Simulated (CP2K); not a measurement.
# NEXAFS of ethynylallene from linear-response TDDFT

Wanted: line positions and strengths at the C K edge of ethynylallene.

Main program and level: CP2K 2026.2; linear-response TDDFT with core-valence separation, all-electron GAPW.

### 1. Set-up

Bond lengths: C1–C2 1.201 Å, C2–C3 1.417 Å, C3–C4 1.298 Å, C4–C5 1.299 Å, C1–H6 1.065 Å, C3–H7 1.083 Å, C5–H8 1.084 Å, C5–H9 1.084 Å. Angles: C1–C2–C3 179.7°, C2–C1–H6 179.8°, C2–C3–C4 118.9°, C2–C3–H7 119.9°, C4–C3–H7 121.1°, C3–C4–C5 179.9°, C4–C5–H8 120.6°, C4–C5–H9 120.6°, H8–C5–H9 118.7°.

### 2. Relaxing the start structure

The start structure is a rough guess, built from the bonding pattern.

run.inp

```
&GLOBAL
  PROJECT mol
  RUN_TYPE GEO_OPT
  PRINT_LEVEL LOW
  PREFERRED_DIAG_LIBRARY SCALAPACK
&END GLOBAL
&MOTION
  &GEO_OPT
    OPTIMIZER BFGS
    MAX_ITER 60
    MAX_FORCE 6.0E-4
    MAX_DR 6.0E-3
    RMS_DR 3.0E-3
  &END GEO_OPT
&END MOTION
&FORCE_EVAL
  &DFT
    BASIS_SET_FILE_NAME BASIS_MOLOPT_UZH
    POTENTIAL_FILE_NAME POTENTIAL_UZH
    CHARGE 0
    &MGRID
      CUTOFF 320
      REL_CUTOFF 40
    &END MGRID
    &SCF
      EPS_SCF 1.0E-6
      MAX_SCF 60
    &END SCF
    &XC
      &XC_FUNCTIONAL PBE
      &END XC_FUNCTIONAL
    &END XC
  &END DFT
  &SUBSYS
    &CELL
      ABC 13 13 13
      PERIODIC XYZ
    &END CELL
    &TOPOLOGY
      &CENTER_COORDINATES
      &END CENTER_COORDINATES
    &END TOPOLOGY
    &COORD
      C     2.410200    0.684700    0.350500
      C     1.463000    0.058800   -0.040200
      C     0.350300   -0.685100   -0.505300
      C    -0.844800   -0.304900   -0.168800
      C    -2.041100    0.073100    0.166100
      H     3.247500    1.242800    0.699200
      H     0.505300   -1.555700   -1.131200
      H    -2.588800    0.779900   -0.446500
      H    -2.501600   -0.293500    1.076200
    &END COORD
    &KIND C
      BASIS_SET TZV2P-MOLOPT-PBE-GTH-q4
      POTENTIAL GTH-PBE-q4
    &END KIND
    &KIND H
      BASIS_SET TZV2P-MOLOPT-PBE-GTH-q1
      POTENTIAL GTH-PBE-q1
    &END KIND
  &END SUBSYS
&END FORCE_EVAL
```

Command:

```
$ OMP_NUM_THREADS=2 cp2k.psmp -i run.inp -o run.out
```

Numbers of over 12 decimals in the logs are rounded to 6 here.

Log:

```text
 [... set-up and first SCF ...]
    18 DIIS/Diag.  0.58E-06    1.6     0.00000044       -30.6702651971 -1.99E-12
  *** SCF run converged in    18 steps ***
  Electronic density on regular grids:        -23.9999999999        0.0000000001
  Core density on regular grids:               23.9999999981       -0.0000000019
  Total charge density on r-space grids:       -0.0000000018
  Total charge density g-space grids:          -0.0000000018
  Overlap energy of the core charge distribution:               2.09368e-05
[...]
Total charge density on r-space grids:       -0.0000000020
  Total charge density g-space grids:          -0.0000000020
  Overlap energy of the core charge distribution:               1.56286e-05
  Self energy of the core charge distribution:                -72.283796
  Core Hamiltonian energy:                                     22.534778
  Hartree energy:                                              29.024776
  Exchange-correlation energy:                                 -9.948293
  Total energy:                                               -30.672519
 ENERGY| Total FORCE_EVAL ( QS ) energy [hartree]            -30.672519
```

Run time: 4.1 min. Hardware: 2 threads of Arm Neoverse V1, shared host; peak memory 1.2 GiB; 6.9 min of CPU time.

The optimisation converged. Bond lengths (Å): C1–C2 1.215, C2–C3 1.421, C3–C4 1.322, C4–C5 1.305, C–H 1.070 to 1.096.

### 3. C K edge, PBEh(45%), aug-cc-pVDZ

One atom of each bonding pattern is excited: C1 (bonded to C and H), C2 (bonded to 2 C), C3 (bonded to 2 C and H), C4 (bonded to 2 C) and C5 (bonded to C and 2 H).

run.inp

```
&GLOBAL
  PROJECT mol
  RUN_TYPE ENERGY
  PRINT_LEVEL LOW
  PREFERRED_DIAG_LIBRARY SCALAPACK
&END GLOBAL
&FORCE_EVAL
  &DFT
    BASIS_SET_FILE_NAME EMSL_BASIS_SETS
    POTENTIAL_FILE_NAME POTENTIAL
    AUTO_BASIS RI_XAS MEDIUM
    CHARGE 0
    &MGRID
      CUTOFF 300
      REL_CUTOFF 50
      NGRIDS 5
    &END MGRID
    &QS
      METHOD GAPW
    &END QS
    &POISSON
      PERIODIC NONE
      PSOLVER WAVELET
    &END POISSON
    &SCF
      SCF_GUESS ATOMIC
      EPS_SCF 1.0E-07
      MAX_SCF 60
    &END SCF
    &XC
      &XC_FUNCTIONAL
        &HYB_GGA_XC_PBEH
          _BETA 0.45
        &END HYB_GGA_XC_PBEH
      &END XC_FUNCTIONAL
      &HF
        FRACTION 0.45
        &MEMORY
          MAX_MEMORY 4800
        &END MEMORY
      &END HF
    &END XC
    &XAS_TDP
      &DONOR_STATES
        DEFINE_EXCITED BY_INDEX
        ATOM_LIST 1 2 3 4 5
        STATE_TYPES 1s 1s 1s 1s 1s
        N_SEARCH 5
        LOCALIZE
      &END DONOR_STATES
      TAMM_DANCOFF T
      N_EXCITED 30
      GRID C 150 200
      &KERNEL
        RI_REGION 3
        &XC_FUNCTIONAL
          &HYB_GGA_XC_PBEH
            _BETA 0.45
          &END HYB_GGA_XC_PBEH
        &END XC_FUNCTIONAL
        &EXACT_EXCHANGE
          FRACTION 0.45
        &END EXACT_EXCHANGE
      &END KERNEL
    &END XAS_TDP
    &LOCALIZE
    &END LOCALIZE
  &END DFT
  &SUBSYS
    &CELL
      ABC 15 15 15
      PERIODIC NONE
    &END CELL
    &TOPOLOGY
      &CENTER_COORDINATES
      &END CENTER_COORDINATES
    &END TOPOLOGY
    &COORD
      C     2.518185    0.665995    0.337277
      C     1.510432    0.084102   -0.013033
      C     0.355100   -0.619495   -0.449164
      C    -0.882972   -0.272066   -0.141472
      C    -2.113127    0.054729    0.146858
      H     3.396868    1.190597    0.649585
      H     0.508768   -1.503421   -1.078131
      H    -2.681286    0.740430   -0.486454
      H    -2.611968   -0.340872    1.034534
    &END COORD
    &KIND C
      BASIS_SET aug-cc-pVDZ
      POTENTIAL ALL
    &END KIND
    &KIND H
      BASIS_SET aug-cc-pVDZ
      POTENTIAL ALL
    &END KIND
  &END SUBSYS
&END FORCE_EVAL
```

Log:

```text
[banner, memory and clock lines left out]
 [... set-up lines ...]
 [... banner ...]
 TOTAL NUMBERS AND MAXIMUM NUMBERS
  Total number of            - Atomic kinds:                                   2
                             - Atoms:                                          9
                             - Shell sets:                                    60
                             - Shells:                                        65
                             - Primitive Cartesian functions:                113
                             - Cartesian basis functions:                    161
                             - Spherical basis functions:                    151
  Maximum angular momentum of the orbital basis functions:                     2
 SCF PARAMETERS         Density guess:                                    ATOMIC
                        max_scf:                                              60
                        max_scf_history:                                       0
                        max_diis:                                              4
                        eps_scf:                                        1.00E-07
                        eps_scf_history:                                0.00E+00
                        eps_diis:                                       1.00E-01
                        eps_eigval:                                     1.00E-05
                        level_shift [a.u.]:                             0.000000
                        Mixing method:                           DIRECT_P_MIXING
                        No outer SCF
 Extrapolation method: initial_guess
 Number of electrons:                                                         34
 Number of occupied orbitals:                                                 17
 Number of molecular orbitals:                                                17
 Number of orbital functions:                                                151
 Number of independent orbital functions:                                    151
 SCF WAVEFUNCTION OPTIMIZATION
  Step     Update method      Time    Convergence         Total energy    Change
     1 P_Mix/Diag. 0.40E+00    9.9     2.25882053      -193.7683999230 -1.94E+02
     2 P_Mix/Diag. 0.40E+00    4.2     1.31410745      -193.1400026624  6.28E-01
     3 P_Mix/Diag. 0.40E+00    4.1     0.78094007      -192.8594966739  2.81E-01
     4 P_Mix/Diag. 0.40E+00    4.1     0.46936522      -192.7291995630  1.30E-01
     5 P_Mix/Diag. 0.40E+00    4.1     0.28343818      -192.6653138347  6.39E-02
     6 P_Mix/Diag. 0.40E+00    4.1     0.17143459      -192.6323073039  3.30E-02
     7 P_Mix/Diag. 0.40E+00    4.1     0.10368447      -192.6144894117  1.78E-02
     8 P_Mix/Diag. 0.40E+00    4.1     0.06265030      -192.6045429736  9.95E-03
     9 DIIS/Diag.  0.11E-02    4.2     0.04383196      -192.5988559386  5.69E-03
    10 DIIS/Diag.  0.54E-04    4.2     0.00017611      -192.5907611621  8.09E-03
    11 DIIS/Diag.  0.21E-04    4.2     0.00006524      -192.5907611764 -1.44E-08
    12 DIIS/Diag.  0.46E-04    4.2     0.00003847      -192.5907611767 -3.06E-10
    13 DIIS/Diag.  0.81E-05    4.0     0.00001148      -192.5907611789 -2.13E-09
    14 DIIS/Diag.  0.41E-05    4.1     0.00000174      -192.5907611789 -5.82E-11
    15 DIIS/Diag.  0.10E-05    4.0     0.00000084      -192.5907611789 -9.07E-12
    16 DIIS/Diag.  0.30E-06    4.1     0.00000034      -192.5907611789 -1.42E-12
    17 DIIS/Diag.  0.26E-06    4.3     0.00000017      -192.5907611789 -4.83E-13
    18 DIIS/Diag.  0.12E-06    4.3     0.00000010      -192.5907611789 -5.68E-14
  *** SCF run converged in    18 steps ***
  Electronic density on regular grids:        -24.6880758301        9.3119241699
  Core density on regular grids:               34.0000000000       -0.0000000000
  Hard and soft densities (Lebedev):         -185.2585768925     -175.9466523500
  Total Rho_soft + Rho1_hard - Rho1_soft      -34.0000003727
  Total charge density (r-space):              -0.0000003727
  Total Rho_soft + Rho0_soft (g-space):        -0.0000004221
  Overlap energy of the core charge distribution:               6.95813e-05
  Self energy of the core charge distribution:               -151.205629
  Core Hamiltonian energy:                                    -35.113634
  Hartree energy:                                              62.123954
  Exchange-correlation energy:                                 -6.128648
  Hartree-Fock Exchange energy:                               -12.230928
  GAPW| Exc from hard and soft atomic rho1:                    -9.868002
  GAPW| local Eh = 1 center integrals:                        -40.167944
  Total energy:                                              -192.590761
  !===========================================================================!
  !                              XAS TDP                                      !
  !    Starting TDDFPT driven X-rays absorption spectroscopy calculations     !
  !===========================================================================!
  # Create and initialize the XAS_TDP environment
 LOCALIZE| The spread relative to a set of orbitals is computed
 LOCALIZE| Orbitals to be localized: Those with index between          1 and        5
 LOCALIZE| Spread defined by the Berry phase operator
[...]
[... set-up lines ...]
  XAS_TDP| Exact Exchange Kernel: Yes
  EXACT_EXCHANGE| Scale: 0.450
  EXACT_EXCHANGE| Potential : Coulomb
  EXACT_EXCHANGE| EPS_SCREENING: 1.0E-08
  XAS_TDP| Overlap matrix occupation:  1.00
  # Localizing core orbitals for better identification
    Spread Functional     sum_in -w_i ln(|z_in|^2)    sum_in w_i(1-|z_in|^2)
                          sum_in w_i(1-|z_in|^2)/n
    Initial Spread (Berry) :                 0.7768448845        0.7756455878
                                             0.1551291176
    Localization by iterative Jacobi rotation
    Localization  for spin   1 converged in      2 iterations
    Spread Functional     sum_in -w_i ln(|z_in|^2)    sum_in w_i(1-|z_in|^2)
                          sum_in w_i(1-|z_in|^2)/n
    Total Spread (Berry) :                   0.4923941986        0.4919973264
                                             0.0983994653
  # Diagonalize localized MOs wrt the KS matrix in the subspace of each excited
    atom for better donor state identification.
  # Assign the relevant subset of the    5  lowest energy MOs to excited atoms
                    Associated    Associated        Distance to   MO spread (Ang^2)
  Spin  MO index    atom index     atom kind    MO center (Ang)   -w_i ln(|z_ij|^2)
     1         1             4             C          4.604E-06           2.757E-02
     1         2             3             C          5.182E-05           2.758E-02
     1         3             5             C          5.915E-05           2.758E-02
     1         4             2             C          8.852E-06           2.758E-02
     1         5             1             C          2.985E-05           2.758E-02
  # Integrating the xc kernel on the atomic grids ...
      Excited atom, natoms in RI_REGION:
                 1                    4
                 2                    6
                 3                    6
                 4                    7
                 5                    5
  # Computing the RI 3-center Coulomb integrals ...
  # Computing the RI 3-center Exchange integrals for batch    1(/   3) of 2 atoms of kind: C
  # Start of calculations for donor state of type 1s for atom   3 of kind C
    The following localized MO(s) have been associated with the donor state(s)
    based on the overlap with the components of a minimal STO basis:
                                             Spin   MO index     overlap(sum)
                                                1          2          0.98126
    The next best overlap for spin 1 is 0.00000 for MO with index    1
    Mulliken population analysis retricted to the associated MO(s) yields:
                                                  Spin  MO index     charge
                                                     1         2      0.980
    Calculations done:
    First singlet XAS excitation energy (eV):                281.988606
  # Start of calculations for donor state of type 1s for atom   4 of kind C
    The following localized MO(s) have been associated with the donor state(s)
    based on the overlap with the components of a minimal STO basis:
                                             Spin   MO index     overlap(sum)
                                                1          1          0.98788
    The next best overlap for spin 1 is 0.00000 for MO with index    1
    Mulliken population analysis retricted to the associated MO(s) yields:
                                                  Spin  MO index     charge
                                                     1         1      0.987
    Calculations done:
    First singlet XAS excitation energy (eV):                281.390549
  # Computing the RI 3-center Exchange integrals for batch    2(/   3) of 1 atoms of kind: C
  # Start of calculations for donor state of type 1s for atom   5 of kind C
    The following localized MO(s) have been associated with the donor state(s)
    based on the overlap with the components of a minimal STO basis:
                                             Spin   MO index     overlap(sum)
                                                1          3          0.98422
    The next best overlap for spin 1 is 0.00000 for MO with index    1
    Mulliken population analysis retricted to the associated MO(s) yields:
                                                  Spin  MO index     charge
                                                     1         3      0.983
    Calculations done:
    First singlet XAS excitation energy (eV):                281.592552
  # Computing the RI 3-center Exchange integrals for batch    3(/   3) of 2 atoms of kind: C
  # Start of calculations for donor state of type 1s for atom   1 of kind C
    The following localized MO(s) have been associated with the donor state(s)
    based on the overlap with the components of a minimal STO basis:
                                             Spin   MO index     overlap(sum)
                                                1          5          0.98165
    The next best overlap for spin 1 is 0.00000 for MO with index    1
    Mulliken population analysis retricted to the associated MO(s) yields:
                                                  Spin  MO index     charge
                                                     1         5      0.980
    Calculations done:
    First singlet XAS excitation energy (eV):                281.553081
  # Start of calculations for donor state of type 1s for atom   2 of kind C
    The following localized MO(s) have been associated with the donor state(s)
    based on the overlap with the components of a minimal STO basis:
                                             Spin   MO index     overlap(sum)
                                                1          4          0.98618
    The next best overlap for spin 1 is 0.00000 for MO with index    1
    Mulliken population analysis retricted to the associated MO(s) yields:
                                                  Spin  MO index     charge
                                                     1         4      0.985
    Calculations done:
    First singlet XAS excitation energy (eV):                281.990706
  !===========================================================================!
  !     End of TDDFPT driven X-rays absorption spectroscopy calculations      !
  !===========================================================================!
 ENERGY| Total FORCE_EVAL ( QS ) energy [hartree]           -192.590761
```

Elapsed: 1.7 min, on 2 threads; peak memory 2 GiB; 2.9 min of CPU time.

151 basis functions. The leading line of an atom is its first one with 35 % of the strongest within 2.5 eV of its lowest line over the strength cut. The first lines with a strength over 0.0015, states within 0.01 eV together:

| atom | energy (eV) | states | strength, one atom |
| --- | --- | --- | --- |
| C1 (bonded to C and H) | 281.55 | 1 | 0.0420 |
|  | 282.08 | 1 | 0.0473 |
|  | 284.37 | 1 | 0.0054 |
|  | 284.87 | 1 | 0.0027 |
|  | 285.18 | 1 | 0.0036 |
|  | 285.56 | 1 | 0.0028 |
|  | 285.78 | 1 | 0.0026 |
| C2 (bonded to 2 C) | 281.99 | 1 | 0.0324 |
|  | 282.29 | 1 | 0.0506 |
|  | 284.62 | 1 | 0.0060 |
|  | 285.08 | 1 | 0.0241 |
|  | 287.75 | 1 | 0.0030 |
|  | 287.97 | 1 | 0.0023 |
|  | 288.36 | 1 | 0.0063 |
| C3 (bonded to 2 C and H) | 281.99 | 1 | 0.0387 |
|  | 283.98 | 1 | 0.0033 |
|  | 285.23 | 1 | 0.0029 |
|  | 286.17 | 1 | 0.0054 |
|  | 286.39 | 1 | 0.0024 |
|  | 286.47 | 1 | 0.0022 |
|  | 286.60 | 1 | 0.0146 |
| C4 (bonded to 2 C) | 281.39 | 1 | 0.0570 |
|  | 281.83 | 1 | 0.0572 |
|  | 286.77 | 1 | 0.0021 |
|  | 289.00 | 1 | 0.0031 |
|  | 289.05 | 1 | 0.0016 |
|  | 289.18 | 1 | 0.0025 |
|  | 289.65 | 1 | 0.0044 |
| C5 (bonded to C and 2 H) | 281.59 | 1 | 0.0478 |
|  | 283.07 | 1 | 0.0017 |
|  | 284.48 | 1 | 0.0035 |
|  | 285.41 | 1 | 0.0159 |
|  | 285.62 | 1 | 0.0031 |
|  | 285.96 | 1 | 0.0048 |
|  | 287.15 | 1 | 0.0019 |

On this uncorrected scale the thresholds (GW2X ionisation energy less its shift, from the run below) lie at C1 286.1, C2 286.4, C3 287.0, C4 287.2 and C5 286.5 eV; lines above them are discretised continuum.

Broadened with Gaussians of full width 0.5 eV, alike atoms added (oscillator strength per eV; rows of zeros left out):

| E (eV) | sum | C1 | C2 | C3 |
| --- | --- | --- | --- | --- |
| 280.75 | 0.001 | 0.000 | 0.000 | 0.000 |
| 281.00 | 0.025 | 0.003 | 0.000 | 0.000 |
| 281.25 | 0.142 | 0.029 | 0.000 | 0.000 |
| 281.50 | 0.295 | 0.078 | 0.004 | 0.005 |
| 281.75 | 0.346 | 0.078 | 0.036 | 0.039 |
| 282.00 | 0.355 | 0.091 | 0.097 | 0.072 |
| 282.25 | 0.237 | 0.065 | 0.122 | 0.034 |
| 282.50 | 0.080 | 0.013 | 0.063 | 0.004 |
| 282.75 | 0.011 | 0.001 | 0.010 | 0.000 |
| 283.00 | 0.003 | 0.000 | 0.000 | 0.000 |
| 283.25 | 0.002 | 0.000 | 0.000 | 0.000 |
| 283.50 | 0.001 | 0.000 | 0.000 | 0.000 |
| 283.75 | 0.004 | 0.000 | 0.000 | 0.003 |
| 284.00 | 0.009 | 0.002 | 0.000 | 0.006 |
| 284.25 | 0.018 | 0.009 | 0.002 | 0.003 |
| 284.50 | 0.027 | 0.009 | 0.011 | 0.000 |
| 284.75 | 0.036 | 0.007 | 0.025 | 0.000 |
| 285.00 | 0.064 | 0.009 | 0.047 | 0.003 |
| 285.25 | 0.073 | 0.010 | 0.034 | 0.006 |
| 285.50 | 0.055 | 0.010 | 0.008 | 0.003 |
| 285.75 | 0.036 | 0.011 | 0.003 | 0.003 |
| 286.00 | 0.038 | 0.014 | 0.003 | 0.009 |
| 286.25 | 0.062 | 0.027 | 0.005 | 0.022 |
| 286.50 | 0.073 | 0.023 | 0.004 | 0.035 |
| 286.75 | 0.048 | 0.010 | 0.003 | 0.025 |
| 287.00 | 0.029 | 0.005 | 0.003 | 0.009 |
| 287.25 | 0.041 | 0.003 | 0.002 | 0.011 |
| 287.50 | 0.068 | 0.006 | 0.004 | 0.013 |
| 287.75 | 0.064 | 0.007 | 0.010 | 0.010 |
| 288.00 | 0.048 | 0.004 | 0.011 | 0.011 |
| 288.25 | 0.046 | 0.004 | 0.015 | 0.015 |
| 288.50 | 0.045 | 0.003 | 0.016 | 0.018 |
| 288.75 | 0.040 | 0.001 | 0.008 | 0.020 |
| 289.00 | 0.040 | 0.001 | 0.005 | 0.016 |
| 289.25 | 0.031 | 0.003 | 0.004 | 0.006 |
| 289.50 | 0.027 | 0.003 | 0.002 | 0.009 |
| 289.75 | 0.042 | 0.002 | 0.004 | 0.020 |
| 290.00 | 0.042 | 0.003 | 0.008 | 0.018 |
| 290.25 | 0.041 | 0.006 | 0.010 | 0.018 |
| 290.50 | 0.057 | 0.009 | 0.006 | 0.029 |
| 290.75 | 0.067 | 0.012 | 0.003 | 0.030 |
| 291.00 | 0.046 | 0.008 | 0.006 | 0.015 |
| 291.25 | 0.037 | 0.006 | 0.005 | 0.015 |

[end of part 1 of 3]

[Banner, clock and machine lines of the logs are left out without a mark of their own.]

[Logs are printed without paths, hosts, clocks, repeated set-up lines and the standing remarks that a program may print on its own settings, such as how far it seeks lower states.]

[Hosts, paths, dates, database ids (printed as entryN), source tags and the programs' standing remarks are cut or masked in the printed files.]
